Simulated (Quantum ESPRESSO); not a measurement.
# KZnCl3 (invented, perovskite type): band edges, effective masses and transport, part 2 of 6

Wanted: the gap, valleys, effective masses and constant-relaxation-time transport of KZnCl3 (invented, perovskite type).

Quantum ESPRESSO 7.5; DFT PBEsol, scalar-relativistic, plane waves, GBRV ultrasoft pseudopotentials.

So far, gap on the ground-state mesh (eV): step 2 (a first look on a coarse mesh) 1.08.

## 3. Relaxation

Gaps and masses hang on the geometry, which is therefore relaxed at this level first.

relax.in reads:

```
 &control
    calculation='vc-relax',
    prefix='x',
    outdir='./tmp',
    pseudo_dir='./pseudo',
    tprnfor=.true.,
    tstress=.true.,
    forc_conv_thr=2.0d-05,
    etot_conv_thr=1.0d-07,
    nstep=40,
 /
 &system
    ibrav=0,
    nat=5,
    ntyp=3,
    ecutwfc=45.0,
    ecutrho=270.0,
    occupations='fixed',
    nbnd=27,
 /
 &electrons
    conv_thr=1.0d-11,
    mixing_beta=0.7,
    electron_maxstep=100,
 /
 &ions
 /
 &cell
    press_conv_thr=0.1,
 /
ATOMIC_SPECIES
 K      39.0983  K.upf
 Zn     65.3800  Zn.upf
 Cl     35.4500  Cl.upf
CELL_PARAMETERS angstrom
     5.100000000    0.000000000    0.000000000
     0.000000000    5.100000000    0.000000000
     0.000000000    0.000000000    5.100000000
ATOMIC_POSITIONS crystal
 K      0.000000000   0.000000000   0.000000000
 Zn     0.500000000   0.500000000   0.500000000
 Cl     0.500000000   0.500000000   0.000000000
 Cl     0.500000000   0.000000000   0.500000000
 Cl     0.000000000   0.500000000   0.500000000
K_POINTS automatic
 6 6 6 0 0 0
```

Launch:

```sh
OMP_NUM_THREADS=1 mpirun -n 4 pw.x -nk 4 -in relax.in > relax.out
```

Output:

```text
[banner, memory and clock lines left out]
Program PWSCF v.7.5

     Message from routine setup:
     using ibrav=0 with symmetry is DISCOURAGED, use correct ibrav instead

     G-vector sticks info

     bravais-lattice index     =            0
     lattice parameter (alat)  =       9.6376  a.u.
     unit-cell volume          =     895.1733 (a.u.)^3
     number of atoms/cell      =            5
     number of atomic types    =            3
     number of electrons       =        50.00
     number of Kohn-Sham states=           27
     kinetic-energy cutoff     =      45.0000  Ry
     charge density cutoff     =     270.0000  Ry
     scf convergence threshold =      1.0E-11
     mixing beta               =       0.7000
     number of iterations used =            8  plain     mixing
     energy convergence thresh.=      1.0E-07
     force convergence thresh. =      2.0E-05
     press convergence thresh. =      1.0E-01
     Exchange-correlation= SLA  PW   PSX  PSC
                           (   1   4  10   8   0   0   0)
     nstep                     =           40

     celldm(1)=   9.637603  celldm(2)=   0.000000  celldm(3)=   0.000000
     celldm(4)=   0.000000  celldm(5)=   0.000000  celldm(6)=   0.000000

     crystal axes: (cart. coord. in units of alat)
               a(1) = (   1.000000   0.000000   0.000000 )
               a(2) = (   0.000000   1.000000   0.000000 )
               a(3) = (   0.000000   0.000000   1.000000 )

     reciprocal axes: (cart. coord. in units 2 pi/alat)
               b(1) = (  1.000000  0.000000  0.000000 )
               b(2) = (  0.000000  1.000000  0.000000 )
               b(3) = (  0.000000  0.000000  1.000000 )

     PseudoPot. # 1 for K  read from file:
     ./pseudo/K.upf
     Pseudo is Ultrasoft + core correction, Zval =  9.0
     Using radial grid of  841 points,  6 beta functions with:
                l(1) =   0
                l(2) =   0
                l(3) =   1
                l(4) =   1
                l(5) =   2
                l(6) =   2
     Q(r) pseudized with  6 coefficients,  rinner =    1.500   1.500   1.500
                                                       1.500   1.500

     PseudoPot. # 2 for Zn read from file:
     ./pseudo/Zn.upf
     Pseudo is Ultrasoft, Zval = 20.0
     Using radial grid of  943 points,  6 beta functions with:
                l(1) =   0
                l(2) =   0
                l(3) =   1
                l(4) =   1
                l(5) =   2
                l(6) =   2
     Q(r) pseudized with  8 coefficients,  rinner =    1.100   1.100   1.100
                                                       1.100   1.100

     PseudoPot. # 3 for Cl read from file:
     ./pseudo/Cl.upf
     Pseudo is Ultrasoft + core correction, Zval =  7.0
     Using radial grid of  909 points,  6 beta functions with:
                l(1) =   0
                l(2) =   0
                l(3) =   1
                l(4) =   1
[...]
Q(r) pseudized with  8 coefficients,  rinner =    1.300   1.300   1.300
                                                       1.300   1.300

     atomic species   valence    mass     pseudopotential
     K                 9.00    39.09830     K ( 1.00)
     Zn               20.00    65.38000     Zn( 1.00)
     Cl                7.00    35.45000     Cl( 1.00)

     48 Sym. Ops., with inversion, found

   Cartesian axes

     site n.     atom                  positions (alat units)
         1        K      tau(   1) = (   0.0000000   0.0000000   0.0000000  )
         2        Zn     tau(   2) = (   0.5000000   0.5000000   0.5000000  )
         3        Cl     tau(   3) = (   0.5000000   0.5000000   0.0000000  )
         4        Cl     tau(   4) = (   0.5000000   0.0000000   0.5000000  )
         5        Cl     tau(   5) = (   0.0000000   0.5000000   0.5000000  )

     number of k points=    20
                       cart. coord. in units 2pi/alat
        k(    1) = (   0.0000000   0.0000000   0.0000000), wk =   0.0092593
        k(    2) = (   0.0000000   0.0000000   0.1666667), wk =   0.0555556
        k(    3) = (   0.0000000   0.0000000   0.3333333), wk =   0.0555556
        k(    4) = (   0.0000000   0.0000000  -0.5000000), wk =   0.0277778
        k(    5) = (   0.0000000   0.1666667   0.1666667), wk =   0.1111111
        k(    6) = (   0.0000000   0.1666667   0.3333333), wk =   0.2222222
        k(    7) = (   0.0000000   0.1666667  -0.5000000), wk =   0.1111111
        k(    8) = (   0.0000000   0.3333333   0.3333333), wk =   0.1111111
        k(    9) = (   0.0000000   0.3333333  -0.5000000), wk =   0.1111111
        k(   10) = (   0.0000000  -0.5000000  -0.5000000), wk =   0.0277778
        k(   11) = (   0.1666667   0.1666667   0.1666667), wk =   0.0740741
        k(   12) = (   0.1666667   0.1666667   0.3333333), wk =   0.2222222
        k(   13) = (   0.1666667   0.1666667  -0.5000000), wk =   0.1111111
        k(   14) = (   0.1666667   0.3333333   0.3333333), wk =   0.2222222
        k(   15) = (   0.1666667   0.3333333  -0.5000000), wk =   0.2222222
        k(   16) = (   0.1666667  -0.5000000  -0.5000000), wk =   0.0555556
[...]
Dense  grid:    67283 G-vectors     FFT dimensions: (  54,  54,  54)

     Smooth grid:    36377 G-vectors     FFT dimensions: (  45,  45,  45)

     Initial potential from superposition of free atoms

     starting charge      49.4962, renormalised to      50.0000

     negative rho (up, down):  4.552E-02 0.000E+00
     Starting wfcs are   33 randomized atomic wfcs

     per-process dynamical memory:    66.6 Mb

     Self-consistent Calculation

     iteration #  1     ecut=    45.00 Ry     beta= 0.70
     Davidson diagonalization with overlap
     ethr =  1.00E-02,  avg # of iterations =  2.1

     negative rho (up, down):  4.619E-02 0.000E+00

     total energy              =    -617.81497682 Ry
     estimated scf accuracy    <       0.77932475 Ry

     iteration #  2     ecut=    45.00 Ry     beta= 0.70
     Davidson diagonalization with overlap
     ethr =  1.56E-03,  avg # of iterations =  3.3

     negative rho (up, down):  4.466E-02 0.000E+00

     total energy              =    -618.09911149 Ry
     estimated scf accuracy    <       0.97361714 Ry

     iteration #  3     ecut=    45.00 Ry     beta= 0.70
     Davidson diagonalization with overlap
     ethr =  1.56E-03,  avg # of iterations =  2.0

     negative rho (up, down):  4.341E-02 0.000E+00

     total energy              =    -618.26450269 Ry
     estimated scf accuracy    <       0.01149229 Ry

     iteration #  4     ecut=    45.00 Ry     beta= 0.70
     Davidson diagonalization with overlap
[...]
1        K      tau(   1) = (   0.0000000   0.0000000   0.0000000  )
         2        Zn     tau(   2) = (   0.4767691   0.4767691   0.4767691  )
         3        Cl     tau(   3) = (   0.4767691   0.4767691   0.0000000  )
         4        Cl     tau(   4) = (   0.4767691   0.0000000   0.4767691  )
         5        Cl     tau(   5) = (   0.0000000   0.4767691   0.4767691  )

     number of k points=    20
                       cart. coord. in units 2pi/alat
[...]
k(   13) = (   0.1747876   0.1747876  -0.5243629), wk =   0.1111111
        k(   14) = (   0.1747876   0.3495753   0.3495753), wk =   0.2222222
        k(   15) = (   0.1747876   0.3495753  -0.5243629), wk =   0.2222222
        k(   16) = (   0.1747876  -0.5243629  -0.5243629), wk =   0.0555556
        k(   17) = (   0.3495753   0.3495753   0.3495753), wk =   0.0740741
        k(   18) = (   0.3495753   0.3495753  -0.5243629), wk =   0.1111111
        k(   19) = (   0.3495753  -0.5243629  -0.5243629), wk =   0.0555556
        k(   20) = (  -0.5243629  -0.5243629  -0.5243629), wk =   0.0092593

     Dense  grid:    57873 G-vectors     FFT dimensions: (  50,  50,  50)

     Smooth grid:    31559 G-vectors     FFT dimensions: (  40,  40,  40)

     Initial potential from superposition of free atoms

     starting charge      49.4962, renormalised to      50.0000

[...]
Starting wfcs are   33 randomized atomic wfcs

     per-process dynamical memory:    59.1 Mb

     Self-consistent Calculation

[...]
c_bands:  1 eigenvalues not converged
[...]
total energy              =    -618.29269657 Ry
[...]
iteration #  8     ecut=    45.00 Ry     beta= 0.70
     Davidson diagonalization with overlap
     ethr =  6.55E-10,  avg # of iterations =  8.4

[...]
total energy              =    -618.29269697 Ry
     estimated scf accuracy    <       0.00000034 Ry

     iteration #  9     ecut=    45.00 Ry     beta= 0.70
     Davidson diagonalization with overlap
     ethr =  6.55E-10,  avg # of iterations =  2.0

[...]
total energy              =    -618.29269701 Ry
     estimated scf accuracy    <       0.00000002 Ry

     iteration # 10     ecut=    45.00 Ry     beta= 0.70
     Davidson diagonalization with overlap
     ethr =  3.69E-11,  avg # of iterations =  6.7

     negative rho (up, down):  4.429E-02 0.000E+00

     total energy              =    -618.29269702 Ry
     estimated scf accuracy    <          3.0E-10 Ry

     iteration # 11     ecut=    45.00 Ry     beta= 0.70
     Davidson diagonalization with overlap
     ethr =  5.95E-13,  avg # of iterations =  7.5

     negative rho (up, down):  4.429E-02 0.000E+00

     total energy              =    -618.29269702 Ry
     estimated scf accuracy    <          2.5E-11 Ry

     iteration # 12     ecut=    45.00 Ry     beta= 0.70
     Davidson diagonalization with overlap
     ethr =  1.00E-13,  avg # of iterations =  2.9

     negative rho (up, down):  4.429E-02 0.000E+00

     total energy              =    -618.29269702 Ry
     estimated scf accuracy    <          1.8E-11 Ry

     iteration # 13     ecut=    45.00 Ry     beta= 0.70
     Davidson diagonalization with overlap
     ethr =  1.00E-13,  avg # of iterations =  1.8

     negative rho (up, down):  4.429E-02 0.000E+00

     total energy              =    -618.29269702 Ry
     estimated scf accuracy    <          2.9E-12 Ry

     iteration # 14     ecut=    45.00 Ry     beta= 0.70
     Davidson diagonalization with overlap
     ethr =  1.00E-13,  avg # of iterations =  1.1

     negative rho (up, down):  4.429E-02 0.000E+00

     total energy              =    -618.29269702 Ry
     estimated scf accuracy    <          1.3E-13 Ry

     iteration # 15     ecut=    45.00 Ry     beta= 0.70
     Davidson diagonalization with overlap
     ethr =  1.00E-13,  avg # of iterations =  1.0

     negative rho (up, down):  4.429E-02 0.000E+00

     End of self-consistent calculation

[...]
k = 0.0000 0.0000 0.3496 (  3972 PWs)   bands (ev):

[...]
k = 0.0000 0.0000-0.5244 (  3980 PWs)   bands (ev):

[...]
k = 0.0000 0.1748 0.1748 (  3930 PWs)   bands (ev):

[...]
k = 0.0000 0.1748 0.3496 (  3976 PWs)   bands (ev):

[...]
k = 0.0000 0.1748-0.5244 (  3966 PWs)   bands (ev):

[...]
k = 0.0000 0.3496 0.3496 (  3966 PWs)   bands (ev):

[...]
k = 0.0000 0.3496-0.5244 (  3958 PWs)   bands (ev):

[...]
k = 0.0000-0.5244-0.5244 (  3932 PWs)   bands (ev):

[...]
k = 0.1748 0.1748 0.1748 (  3965 PWs)   bands (ev):

[...]
k = 0.1748 0.1748 0.3496 (  3959 PWs)   bands (ev):

[...]
k = 0.1748 0.1748-0.5244 (  3938 PWs)   bands (ev):

[...]
3.0403   8.6118  11.2727

          k = 0.1748 0.3496 0.3496 (  3958 PWs)   bands (ev):

[...]
3.4058   8.4113  11.0320

          k = 0.1748 0.3496-0.5244 (  3948 PWs)   bands (ev):

[...]
3.3937   9.2422  10.9356

          k = 0.1748-0.5244-0.5244 (  3948 PWs)   bands (ev):

[...]
3.5690  10.2459  10.6892

          k = 0.3496 0.3496 0.3496 (  3953 PWs)   bands (ev):

[...]
3.4104   8.8365  10.8061

          k = 0.3496 0.3496-0.5244 (  3966 PWs)   bands (ev):

[...]
-7.6577  -7.6383  -7.6320  -2.1968  -2.0258  -1.9136  -1.6702  -1.6632
    -1.6420   1.4378   1.5722   1.6323   2.6373   3.2699   3.3018   3.3935
     3.4460   9.4813  10.3718

          k = 0.3496-0.5244-0.5244 (  3960 PWs)   bands (ev):

  -120.2036 -74.5496 -74.5496 -74.5496 -24.0834  -9.7384  -9.7163  -9.7163
    -7.6562  -7.6514  -7.6514  -2.2861  -2.1498  -1.9843  -1.6889  -1.6637
    -1.6637   1.4048   1.5513   1.5513   3.0036   3.3736   3.3736   3.5710
     3.5808  10.0762  10.4844

          k =-0.5244-0.5244-0.5244 (  3912 PWs)   bands (ev):

  -120.2035 -74.5495 -74.5495 -74.5495 -24.0832  -9.7036  -9.7036  -9.7036
    -7.6670  -7.6670  -7.6670  -2.4207  -2.1492  -2.1492  -1.6846  -1.6846
    -1.6846   1.4584   1.4584   1.4584   3.5748   3.5748   3.5868   3.5868
     3.5868   9.8370  10.1827

     highest occupied, lowest unoccupied level (ev):     3.5868    5.1371

!    total energy              =    -618.29269702 Ry
     estimated scf accuracy    <          6.0E-15 Ry

     The total energy is the sum of the following terms:
     one-electron contribution =    -554.73968961 Ry
     hartree contribution      =     292.02096473 Ry
     xc contribution           =     -78.90295522 Ry
     ewald contribution        =    -276.67101692 Ry

     convergence has been achieved in  15 iterations

     negative rho (up, down):  4.429E-02 0.000E+00

     Forces acting on atoms (cartesian axes, Ry/au):

     atom    1 type  1   force =     0.00000000    0.00000000    0.00000000
     atom    2 type  2   force =     0.00000000    0.00000000    0.00000000
     atom    3 type  3   force =     0.00000000    0.00000000    0.00000000
     atom    4 type  3   force =     0.00000000    0.00000000    0.00000000
     atom    5 type  3   force =     0.00000000    0.00000000    0.00000000

     Total force =     0.000000     Total SCF correction =     0.000000

     Computing stress (Cartesian axis) and pressure

     negative rho (up, down):  4.429E-02 0.000E+00
          total   stress  (Ry/bohr**3)                   (kbar)     P=       -0.70
  -0.00000474   0.00000000   0.00000000           -0.70        0.00        0.00
   0.00000000  -0.00000474   0.00000000            0.00       -0.70        0.00
   0.00000000   0.00000000  -0.00000474            0.00        0.00       -0.70

     XML data file, charge density, pseudopotentials, collected wavefunctions
```

The job ended after 2.2 min (4 MPI ranks of Intel Xeon Platinum 8488C (Sapphire Rapids), shared host; peak memory 0.18 GiB).

The steps of the relaxation:

| step | energy less that of the first step (eV) | largest force (eV/Å) | volume (Å³) |
| --- | --- | --- | --- |
| 1 | 0.0000 | 0.0000 | 132.65 |
| 2 | -0.0748 | 0.0000 | 129.74 |
| 3 | -0.1674 | 0.0000 | 125.44 |
| 4 | -0.2554 | 0.0000 | 119.18 |
| 5 | -0.2736 | 0.0000 | 114.25 |
| 6 | -0.2743 | 0.0000 | 115.06 |
| 7 | -0.2743 | 0.0000 | 115.01 |
| 8 | -0.2743 | 0.0000 | 115.01 |
| 9 | -0.2559 | 0.0000 | 115.01 |

| conventional cell, symmetrised | before | after | change |
| --- | --- | --- | --- |
| a (Å) | 5.100 | 4.863 | -4.6 % |
| b (Å) | 5.100 | 4.863 | -4.6 % |
| c (Å) | 5.100 | 4.863 | -4.6 % |
| volume (Å³/atom) | 26.53 | 23.00 | -13.3 % |

Final coordinates:

```xyz
5
Lattice="4.8630 0.0000 0.0000 0.0000 4.8630 0.0000 0.0000 0.0000 4.8630" Properties=species:S:1:pos:R:3 pbc="T T T"
K     0.0000    0.0000    0.0000
Zn    2.4315    2.4315    2.4315
Cl    2.4315    2.4315    0.0000
Cl    2.4315    0.0000    2.4315
Cl    0.0000    2.4315    2.4315
```

This step gave:

```
free energy                  : -8412.3007 eV
energy per atom              : -1682.4601 eV
volume per atom              : 23.00 Å³
pressure                     : -0.07000 GPa
gap on the ground-state mesh : 1.550 eV
```

The cell shrank by 13.3 % in volume.

(Continued in part 3 of 6.)

[Launcher and loader lines and one remark on files are left out of these logs.]

[Logs are printed without paths, hosts, clocks, repeated set-up lines and the standing remarks that a program may print on its own settings, such as how far it seeks lower states.]

[Hosts, paths, dates, database ids (printed as entryN), source tags and the programs' standing remarks are cut or masked in the printed files.]
